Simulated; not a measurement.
## Phonon-limited resistivity of ZrSc in the Bh ordering

The plan: relax ZrSc in the Bh ordering, check its phonons, and, if the lattice is stable, compute its Eliashberg function and ρ(T).

Main program and level: unnamed code; DFT LDA, scalar-relativistic, plane waves, PAW.

The structure was built from a prototype and need not be the compound's stable phase.

## 1. Starting point

Symmetry: P-6m2, No. 187, hexagonal system. Conventional cell: a = 3.244 Å, b = 3.244 Å, c = 5.297 Å, α = 90.00°, β = 90.00°, γ = 120.00°. Nearest to Sc lie 6 Sc at 3.24 Å and 6 Zr at 3.24 Å. Nearest to Zr lie 6 Zr at 3.24 Å and 6 Sc at 3.24 Å. Farther neighbours are not listed.

## 2. Relaxation

Lattice constant and positions set the bands and the force constants, so the cell is relaxed first.

File input.yaml:

```yaml
crystal:
  lattice:
    - [3.24392, 0.0, 0.0]
    - [-1.62196, 2.80931, 0.0]
    - [0.0, 0.0, 5.29732]
  atoms:
    - { symbol: Sc, position: [0.33333333, 0.66666667, 0.25] }
    - { symbol: Zr, position: [0.66666667, 0.33333333, 0.75] }
kpoints:
  mp_grid: { grid: [12, 12, 6] }
hamiltonian:
  xc: lda
scf:
  occupations: { method: gaussian, width: 0.1 }
output:
  forces: true
  stress: true
  eigenvalues: true
relax:
  adjacent_minimum: "off"
  f_tol: 0.005
  max_steps: 80
  cell: { stress_tol: 0.05 }
```

Command:

```
> dft run input.yaml --threads 4 --pin off --max-ram 8192MiB --backend cpu --events-out ev --progress --plain --runs-dir out
```

Numbers of over 12 decimals in the logs are rounded to 6 here.

Output:

```text
Engine: dft, aarch64-unknown-linux-gnu
Pseudopotentials: kind: paw
Pseudopotential: Sc, paw, valence charge 11, recommended cutoff 420 eV (normal), Sc.paw
Pseudopotential: Zr, paw, valence charge 12, recommended cutoff 420 eV (normal), Zr.paw
Functional definition: SPW92
  exchange = slater_x
  correlation = pw_c
Crystal: 2 atoms, lattice volume = 48.275 Å³
Basis set: ecut = 420 eV, 953 PW (Γ)
Bands: 16, of which v1, the nominal top of the filled ones, is band 12 counted from 1 (11 counted from 0)
Symmetry: 12 space group operations
Space group: P-6m2 (ITA 187), of the structure as read, at distance tolerance 3.6e-5 Å
k-points: 76 of 864 (time reversal used)
Non-local potential: Sc, projectors of the file, l = 0: 3, l = 1: 2, l = 2: 3, l = 3: 1
Non-local potential: Zr, projectors of the file, l = 0: 3, l = 1: 2, l = 2: 2, l = 3: 2
PAW form: soft (Blöchl's): semilocal exchange-correlation on the pseudo side does not see the compensation charge
PAW frozen core: Sc, regenerated for the run's functional, and the local potential with it (the file was generated under x = pbe(κ = 0.804, μ = 0.219515), c = pbe(β = 0.066725))
PAW frozen core: Zr, regenerated for the run's functional, and the local potential with it (the file was generated under x = pbe(κ = 0.804, μ = 0.219515), c = pbe(β = 0.066725))
PAW one-centre angular grid: Sc, 590 points (default); XC on 64 Gauss nodes
PAW one-centre angular grid: Zr, 590 points (default); XC on 64 Gauss nodes
Initial density: superposition of atomic densities (neutral atoms: chi_scale 0, normalization atom), corrected by the library's trained network
Initial wavefunctions: pseudopotential atomic-orbital guess
Functional: x = slater, c = lda
SCF iter   1: F=—  HF=-6166.380824 eV  |F-HF|=—  |Δ(HF+E_count)|=         —  Δρ=5.34e-3  dr2=1.40e-2  ethr=1.77e-3  ⟨swp⟩=4.2  Hψ=5021  notcnv=0
preconditioner: auto → Kerker (q_TF=auto, 2.411 Å⁻¹)  [metal: Δε(μ)=0.014 eV  Ē_g=2.906 eV  σ=0.100 eV  W_gap=0.08  n_scr=10 (ndim 8)  ℏωp=14.1 eV  f_vac=0.000  D(μ)=3.86/eV (n_scr^D=36)]
SCF iter   2: F=—  HF=-6166.379399 eV  |F-HF|=—  |Δ(HF+E_count)|=   1.43e-3  Δρ=3.04e-3  dr2=3.65e-3  ethr=6.11e-5  ⟨swp⟩=1.0  Hψ=1824  notcnv=0
SCF iter   3: F=—  HF=-6166.379300 eV  |F-HF|=—  |Δ(HF+E_count)|=   9.91e-5  Δρ=3.97e-4  dr2=5.70e-5  ethr=1.59e-5  ⟨swp⟩=1.1  Hψ=1218  notcnv=0
SCF iter   4: F=—  HF=-6166.379302 eV  |F-HF|=—  |Δ(HF+E_count)|=   2.54e-6  Δρ=7.85e-5  dr2=3.48e-6  ethr=2.48e-7  ⟨swp⟩=1.1  Hψ=1228  notcnv=0
SCF iter   5: F=—  HF=-6166.379302 eV  |F-HF|=—  |Δ(HF+E_count)|=   3.29e-7  Δρ=1.53e-5  dr2=1.00e-7  ethr=1.51e-8  ⟨swp⟩=1.9  Hψ=1440  notcnv=0
SCF iter   6: F=-6166.379302 eV  HF=-6166.379302 eV  |F-HF|=2.96e-10  |Δ(HF+E_count)|=   6.30e-9  Δρ=2.28e-6  dr2=1.76e-9  ethr=4.35e-10  ⟨swp⟩=4.4  Hψ=3992  notcnv=0
SCF 1 converged in 6 iterations: F = -6166.379302 eV  dr2 = 1.76e-9
  greatest PAW one-centre occupation: 0.998 electrons in one spin orbital (limit 2), on the Sc atom at site 0 (counted from 0), in its partial waves of l = 0
relax step   1: F+E_penalty+E_count = -6166.37930176 eV  Δ(F+E_penalty+E_count) = +0.000e0 eV  max|allowed force component| = 6.014e-17 eV/Å  Δτ_max = 0.0000 Å  P = -6.537 GPa  Ω = 48.275 Å³  (6 SCF iters, dr2 threshold 1.00e-7 eV, accepted)
Crystal: 2 atoms, lattice volume = 43.036 Å³
Basis set: ecut = 420 eV, 833 PW (Γ)
Initial density: handed on by an earlier stage of this run
Initial wavefunctions: those handed on with the density
iter 1 solved again at ethr=1.02e-5 eV; its pass at ethr=3.10e-3 eV (dr2=2.36e-3 eV) is discarded
SCF iter   1: F=—  HF=-6166.473443 eV  |F-HF|=—  |Δ(HF+E_count)|=         —  Δρ=1.74e-3  dr2=2.37e-3  ethr=1.02e-5  ⟨swp⟩=1.5  Hψ=8974  notcnv=0
preconditioner: auto → none  [metal: Δε(μ)=0.014 eV  Ē_g=3.185 eV  σ=0.100 eV  W_gap=0.08  n_scr=8 (ndim 8)  ℏωp=15.0 eV  f_vac=0.000  D(μ)=3.96/eV (n_scr^D=42)]
SCF iter   2: F=—  HF=-6166.473646 eV  |F-HF|=—  |Δ(HF+E_count)|=   2.03e-4  Δρ=7.53e-4  dr2=3.51e-4  ethr=1.02e-5  ⟨swp⟩=2.2  Hψ=1567  notcnv=0
SCF iter   3: F=—  HF=-6166.473735 eV  |F-HF|=—  |Δ(HF+E_count)|=   8.90e-5  Δρ=3.69e-4  dr2=8.68e-5  ethr=1.53e-6  ⟨swp⟩=2.1  Hψ=1432  notcnv=0
SCF iter   4: F=—  HF=-6166.473775 eV  |F-HF|=—  |Δ(HF+E_count)|=   4.00e-5  Δρ=4.93e-5  dr2=2.00e-6  ethr=3.78e-7  ⟨swp⟩=2.0  Hψ=1414  notcnv=0
iter 5 did not close the SCF: its close was put off for the readings that it lacked (scf_convergence_deferred on its scf_iter line)
SCF iter   5: F=-6166.473775 eV  HF=-6166.473775 eV  |F-HF|=4.63e-8  |Δ(HF+E_count)|=   3.82e-7  Δρ=1.06e-5  dr2=8.13e-8  ethr=8.69e-9  ⟨swp⟩=1.8  Hψ=1528  notcnv=0
SCF iter   6: F=-6166.473775 eV  HF=-6166.473775 eV  |F-HF|=3.72e-9  |Δ(HF+E_count)|=  5.18e-10  Δρ=1.84e-6  dr2=4.05e-9  ethr=3.53e-10  ⟨swp⟩=2.8  Hψ=3980  notcnv=0
SCF 2 converged in 6 iterations: F = -6166.473775 eV  dr2 = 4.05e-9
relax step   2: F+E_penalty+E_count = -6166.47377540 eV  Δ(F+E_penalty+E_count) = -9.447e-2 eV  max|allowed force component| = 1.804e-16 eV/Å  Δτ_max = 0.0000 Å  P = +1.842 GPa  Ω = 43.036 Å³  energy of the carried Pulay correction = +3.526e-4 eV  (6 SCF iters, dr2 threshold 2.00e-7 eV, accepted)
Crystal: 2 atoms, lattice volume = 44.045 Å³
Basis set: ecut = 420 eV, 857 PW (Γ)
iter 1 solved again at ethr=5.24e-7 eV; its pass at ethr=3.10e-3 eV (dr2=1.21e-4 eV) is discarded
SCF iter   1: F=—  HF=-6166.480344 eV  |F-HF|=—  |Δ(HF+E_count)|=         —  Δρ=4.71e-4  dr2=1.38e-4  ethr=5.24e-7  ⟨swp⟩=2.3  Hψ=8588  notcnv=0
preconditioner: auto → none  [metal: Δε(μ)=0.027 eV  Ē_g=3.121 eV  σ=0.100 eV  W_gap=0.15  n_scr=8 (ndim 8)  ℏωp=14.8 eV  f_vac=0.000  D(μ)=3.85/eV (n_scr^D=42)]
SCF iter   2: F=—  HF=-6166.480347 eV  |F-HF|=—  |Δ(HF+E_count)|=   2.72e-6  Δρ=1.86e-4  dr2=1.24e-5  ethr=5.24e-7  ⟨swp⟩=1.8  Hψ=1345  notcnv=0
SCF iter   3: F=—  HF=-6166.480353 eV  |F-HF|=—  |Δ(HF+E_count)|=   5.69e-6  Δρ=8.35e-5  dr2=1.13e-5  ethr=5.38e-8  ⟨swp⟩=2.0  Hψ=1494  notcnv=0
iter 4 did not close the SCF: its close was put off for the readings that it lacked (scf_convergence_deferred on its scf_iter line)
SCF iter   4: F=-6166.480352 eV  HF=-6166.480352 eV  |F-HF|=4.37e-8  |Δ(HF+E_count)|=   1.88e-7  Δρ=1.36e-5  dr2=6.90e-8  ethr=4.93e-8  ⟨swp⟩=1.4  Hψ=1248  notcnv=0
iter 5 did not close the SCF: its close was put off for the readings that it lacked (scf_convergence_deferred on its scf_iter line)
SCF iter   5: F=-6166.480352 eV  HF=-6166.480352 eV  |F-HF|=6.42e-10  |Δ(HF+E_count)|=   4.75e-8  Δρ=2.52e-6  dr2=2.44e-9  ethr=3.00e-10  ⟨swp⟩=2.3  Hψ=2017  notcnv=0
SCF iter   6: F=-6166.480352 eV  HF=-6166.480352 eV  |F-HF|=3.64e-11  |Δ(HF+E_count)|=  2.18e-11  Δρ=3.48e-7  dr2=5.03e-11  ethr=1.06e-11  ⟨swp⟩=1.6  Hψ=3562  notcnv=0
SCF 3 converged in 6 iterations: F = -6166.480352 eV  dr2 = 5.03e-11
relax step   3: F+E_penalty+E_count = -6166.48035249 eV  Δ(F+E_penalty+E_count) = -6.577e-3 eV  max|allowed force component| = 8.789e-17 eV/Å  Δτ_max = 0.0000 Å  P = -0.066 GPa  Ω = 44.045 Å³  energy of the carried Pulay correction = +2.809e-4 eV  (6 SCF iters, dr2 threshold 2.00e-7 eV, accepted)
[...]
relax step   4: F+E_penalty+E_count = -6166.48109281 eV  Δ(F+E_penalty+E_count) = -7.403e-4 eV  max|allowed force component| = 1.041e-16 eV/Å  Δτ_max = 0.0000 Å  P = -0.067 GPa  Ω = 44.058 Å³  energy of the carried Pulay correction = +2.796e-4 eV  (6 SCF iters, dr2 threshold 2.00e-7 eV, accepted)
[...]
relax step   5: F+E_penalty+E_count = -6166.48121969 eV  Δ(F+E_penalty+E_count) = -1.269e-4 eV  max|allowed force component| = 1.041e-16 eV/Å  Δτ_max = 0.0000 Å  P = -0.006 GPa  Ω = 44.030 Å³  energy of the carried Pulay correction = +2.813e-4 eV  (6 SCF iters, dr2 threshold 1.91e-7 eV, accepted)
Initial wavefunctions: pseudopotential atomic-orbital guess (no wavefunctions were taken with the density)
iter 1 solved again at ethr=4.15e-8 eV; its pass at ethr=3.10e-3 eV (dr2=9.55e-6 eV) is discarded
SCF iter   1: F=—  HF=-6166.480985 eV  |F-HF|=—  |Δ(HF+E_count)|=         —  Δρ=5.09e-5  dr2=1.18e-7  ethr=4.15e-8  ⟨swp⟩=3.0  Hψ=8886  notcnv=0
preconditioner: auto → none  [metal: Δε(μ)=0.006 eV  Ē_g=3.124 eV  σ=0.100 eV  W_gap=0.03  n_scr=8 (ndim 8)  ℏωp=14.8 eV  f_vac=0.000  D(μ)=3.80/eV (n_scr^D=42)]
SCF iter   2: F=—  HF=-6166.480985 eV  |F-HF|=—  |Δ(HF+E_count)|=   5.58e-8  Δρ=2.53e-5  dr2=2.82e-8  ethr=5.12e-10  ⟨swp⟩=1.7  Hψ=1285  notcnv=0
SCF iter   3: F=—  HF=-6166.480985 eV  |F-HF|=—  |Δ(HF+E_count)|=   3.77e-8  Δρ=7.75e-7  dr2=7.24e-10  ethr=1.22e-10  ⟨swp⟩=1.0  Hψ=1216  notcnv=0
SCF iter   4: F=—  HF=-6166.480985 eV  |F-HF|=—  |Δ(HF+E_count)|=  6.37e-11  Δρ=3.17e-7  dr2=8.18e-11  ethr=3.15e-12  ⟨swp⟩=2.2  Hψ=1525  notcnv=0
iter 5 did not close the SCF: its close was put off for the readings that it lacked (scf_convergence_deferred on its scf_iter line)
SCF iter   5: F=-6166.480985 eV  HF=-6166.480985 eV  |F-HF|=1.82e-12  |Δ(HF+E_count)|=  9.09e-12  Δρ=8.60e-8  dr2=1.10e-12  ethr=1.00e-12  ⟨swp⟩=1.0  Hψ=1216  notcnv=0
SCF iter   6: F=-6166.480985 eV  HF=-6166.480985 eV  |F-HF|=9.09e-13  |Δ(HF+E_count)|=  2.73e-12  Δρ=1.73e-8  dr2=2.93e-14  ethr=1.00e-12  ⟨swp⟩=3.0  Hψ=4471  notcnv=0
SCF 6 converged in 6 iterations: F = -6166.480985 eV  dr2 = 2.93e-14
relax step   6: F+E_penalty+E_count = -6166.48098491 eV  Δ(F+E_penalty+E_count) = +2.348e-4 eV  max|allowed force component| = 1.156e-16 eV/Å  Δτ_max = 0.0000 Å  P = -0.009 GPa  Ω = 44.030 Å³  stress off target by 1.55e-2 GPa  SCF on the basis re-selected at this cell (its energy is not comparable with the rows above)  (6 SCF iters)
basis re-selected at this cell: Δ(F+E_penalty+E_count) = +2.348e-4 eV, ΔP = -0.003 GPa vs the last step (what re-selecting the basis moved, of the pressure what is left beyond the Pulay correction that the steps carried, after the strain that the cell walked since its last selection, with what the two solves' SCF thresholds leave and, on support functions, any second-order correction that the steps lacked; it is no m [...]
SCF converged after 6 iterations
Free energy (F): -6166.480985 eV
Harris-Foulkes:  -6166.480985 eV  (|F-HF|=9.09e-13)
Internal energy: -6166.461989 eV  (E = F + TS)
E sigma→0 (E₀):  -6166.471487 eV
Entropy (-TS):   -0.018996 eV (-9.498 meV/atom)
Fermi energy:    12.370403 eV
--- Per-component energies (eV) ---
  E_band       = -242.291945
  E_kinetic    = 596.083106
  E_local      = -1407.168847  (includes V_loc(G=0)·N_el)
  E_nonlocal   = 172.477799
  E_hartree    = 458.730275
  E_xc         = -263.961100
  E_vxc        = -319.647214  (∫ρ·V_xc dr)
  E_paw        = -3759.697200  (= ΣΔE_a)
  E_vpaw       = -201.497371  (= ΣTr[D̂ρ^β])
  E_aug_tail   = 0.000034  (compensation charges beyond the density's cutoff)
  E_ewald      = -1963.601379
  E_core_change = 0.675324  (= ΣΔE_core)
  E_smearing   = -0.018996  (= −TS)
  E_closure    = 0.000000  (closes the sum)
  Σ components = -6166.480985   (vs F -6166.480985, Δ=0.00e0)
--- Forces (eV/Å), atoms counted from 1 ---
  atom   1  Sc    -0.00000000    -0.00000000     0.00000000
  atom   2  Zr     0.00000000     0.00000000    -0.00000000
  max |Σ_I F_I| component: 1.02e-16 eV/Å
--- Stress (GPa, compression-positive) ---
       -0.005608       0.000000      -0.000000
       -0.000000      -0.005608       0.000000
       -0.000000       0.000000      -0.015516
  P = ⅓ Tr σ = -0.0089 GPa (-0.089 kbar)
--- Band table (eV; the first three rows and the last of 76) ---
  k-point 0: bands = [... 8 lower, 6.9815, 9.9195, 13.6585, 13.6585, 13.6934, 14.0602, 14.4678, 14.4678]
  k-point 1: bands = [... 8 lower, 7.2056, 9.8569, 13.3170, 13.5613, 13.5613, 13.9270, 14.3087, 14.3087]
  k-point 2: bands = [... 8 lower, 7.8245, 9.5150, 12.7642, 13.4570, 13.4570, 13.6030, 14.0228, 14.0228]
  k-point 75: bands = [... 8 lower, 11.3317, 11.3675, 11.8164, 11.8618, 12.5460, 12.8716, 14.8087, 14.9118]
--- Relaxed structure (5 steps of the walk, 5 accepted, 1 SCFs on fresh bases) ---
  F+E_penalty+E_count = -6166.48098491 eV   max|allowed force component| = 1.156e-16 eV/Å   (the final SCF, on the basis selected at the relaxed cell)
  cell:  # Å, volume = 44.0298 Å³
    - [3.182742, 0, 0.0]
    - [-1.591371, 2.756336, 0.0]
    - [0.0, 0.0, 5.018949]
  atoms:
    - { symbol: Sc, position: [0.333333, 0.666667, 0.25] }
    - { symbol: Zr, position: [0.666667, 0.333333, 0.750000] }
```

Elapsed: 7 s, on 4 threads of Arm Neoverse V2, shared host; peak memory 0.42 GiB.

The steps of the relaxation:

```
step  energy less that of the first step (eV)  largest force component (eV/Å)  pressure (GPa)  volume (Å³)
   1                                   0.0000                          0.0000           -6.54        48.28
   2                                  -0.0945                          0.0000            1.84        43.04
   3                                  -0.1010                          0.0000           -0.07        44.05
   4                                  -0.1018                          0.0000           -0.07        44.06
   5                                  -0.1019                          0.0000           -0.01        44.03
  6*                                  -0.1017                          0.0000           -0.01        44.03
```

Relaxation steps marked * repeat the geometry before them on a plane-wave basis chosen anew for their cell, so energy and pressure can jump there.

Forces are held to the 12 operations that the run works with; a distortion that breaks them can't arise in this run.

```
conventional cell, symmetrised  before  after  change
                         a (Å)   3.244  3.183  -1.9 %
                         b (Å)   3.244  3.183  -1.9 %
                         c (Å)   5.297  5.019  -5.3 %
              volume (Å³/atom)   24.14  22.01  -8.8 %
```

Final coordinates:

```cif
data_structure
_symmetry_space_group_name_H-M 'P 1'
_symmetry_Int_Tables_number 1
_cell_length_a 3.1827
_cell_length_b 3.1827
_cell_length_c 5.0189
_cell_angle_alpha 90.000
_cell_angle_beta 90.000
_cell_angle_gamma 120.000
_cell_volume 44.03
loop_
_atom_site_label
_atom_site_type_symbol
_atom_site_fract_x
_atom_site_fract_y
_atom_site_fract_z
_atom_site_occupancy
Sc1 Sc 0.33333 0.66667 0.25000 1
Zr2 Zr 0.66667 0.33333 0.75000 1
```

Numbers from this step:

| Property | Result |
| --- | --- |
| pressure | -0.008911 GPa |
| volume per atom | 22.01 Å³ |
| metallic on mesh | yes |
| gap on the k-mesh | 0 eV |

The largest force is now zero by symmetry and the largest stress component 0.016 GPa.

## 3. Relaxing cell and atoms

The cell moved far, so the relaxation is started again from the new cell to confirm it.

input.yaml, the sections that differ from step 2:

```yaml
crystal:
  lattice:
    - [3.1827421873, 0.0, 0.0]
    - [-1.5913710937, 2.7563355879, 0.0]
    - [0.0, 0.0, 5.0189490629]
  atoms:
    - { symbol: Sc, position: [0.3333333333, 0.6666666667, 0.25] }
    - { symbol: Zr, position: [0.6666666667, 0.3333333333, 0.75] }
# kpoints, hamiltonian, scf, output, relax: as in step 2
```

Output:

```text
[the first part of the log is left out]
  E_xc         = -263.961100
  E_vxc        = -319.647214  (∫ρ·V_xc dr)
  E_paw        = -3759.697200  (= ΣΔE_a)
  E_vpaw       = -201.497371  (= ΣTr[D̂ρ^β])
  E_aug_tail   = 0.000034  (compensation charges beyond the density's cutoff)
  E_ewald      = -1963.601379
  E_core_change = 0.675324  (= ΣΔE_core)
  E_smearing   = -0.018996  (= −TS)
  E_closure    = -0.000000  (closes the sum)
  Σ components = -6166.480985   (vs F -6166.480985, Δ=0.00e0)
[...]
--- Stress (GPa, compression-positive) ---
       -0.005608      -0.000000       0.000000
       -0.000000      -0.005608       0.000000
        0.000000       0.000000      -0.015516
  P = ⅓ Tr σ = -0.0089 GPa (-0.089 kbar)
--- Band table (eV; the first three rows and the last of 76) ---
[...]
--- Relaxed structure (1 steps of the walk, 1 accepted, 1 SCFs on fresh bases) ---
[...]
cell:  # Å, volume = 44.0298 Å³
    - [3.182742, 2.8867439892515978e-11, 0.0]
    - [-1.591371, 2.756336, 0.0]
    - [0.0, 0.0, 5.0189490629]
  atoms:
    - { symbol: Sc, position: [0.333333, 0.666667, 0.25] }
    - { symbol: Zr, position: [0.666667, 0.333333, 0.750000] }
```

The job ended after 2.4 s (4 threads; peak memory 0.4 GiB).

Little changed from the start: no atom moved by 0.005 Å and no cell edge by 0.1 %.

The largest force is now zero by symmetry and the largest stress component 0.016 GPa.

## 4. Tight relaxation

No force is left; the cell is relaxed once more with another smearing and tight thresholds.

input.yaml, the sections that differ from step 3:

```yaml
scf:
  occupations: { method: methfessel_paxton, width: 0.2 }
relax:
  adjacent_minimum: "off"
  f_tol: 0.001
  max_steps: 60
  cell: { stress_tol: 0.01 }
# crystal, kpoints, hamiltonian, output: as in step 3
```

Output:

```text
[the first part of the log is left out]
  E_xc         = -263.972597
  E_vxc        = -319.662436  (∫ρ·V_xc dr)
  E_paw        = -3759.703201  (= ΣΔE_a)
  E_vpaw       = -201.506742  (= ΣTr[D̂ρ^β])
  E_aug_tail   = 0.000034  (compensation charges beyond the density's cutoff)
  E_ewald      = -1964.014307
  E_core_change = 0.675324  (= ΣΔE_core)
  E_smearing   = -0.008885  (= −TS)
  E_closure    = 0.000000  (closes the sum)
  Σ components = -6166.474749   (vs F -6166.474749, Δ=0.00e0)
[...]
--- Stress (GPa, compression-positive) ---
        0.006859      -0.000000       0.000000
       -0.000000       0.006859       0.000000
        0.000000       0.000000      -0.002383
  P = ⅓ Tr σ = 0.0038 GPa (0.038 kbar)
--- Band table (eV; the first three rows and the last of 76) ---
[...]
--- Relaxed structure (3 steps of the walk, 3 accepted, 1 SCFs on fresh bases) ---
[...]
cell:  # Å, volume = 44.0012 Å³
    - [3.182855, 2.8868462783071287e-11, 0.0]
    - [-1.591427, 2.756433, 0.0]
    - [0.0, 0.0, 5.015333]
  atoms:
    - { symbol: Sc, position: [0.333333, 0.666667, 0.25] }
    - { symbol: Zr, position: [0.666667, 0.333333, 0.75] }
```

Elapsed: 4.2 s, on 4 threads; peak memory 0.41 GiB; 15 s of CPU time.

Little changed from the start: no atom moved by 0.005 Å and no cell edge by 0.1 %.

This step gave:

```
pressure        : 0.003778 GPa
volume per atom : 22.00 Å³
```

The largest force is now zero by symmetry and the largest stress component 0.0069 GPa, small enough for phonons.

(Continued in part 2 of 4.)

[Logs are printed without paths, hosts, clocks, repeated set-up lines and the standing remarks that a program may print on its own settings, such as how far it seeks lower states.]

[Hosts, paths, dates, database ids (printed as entryN), source tags and the programs' standing remarks are cut or masked in the printed files.]
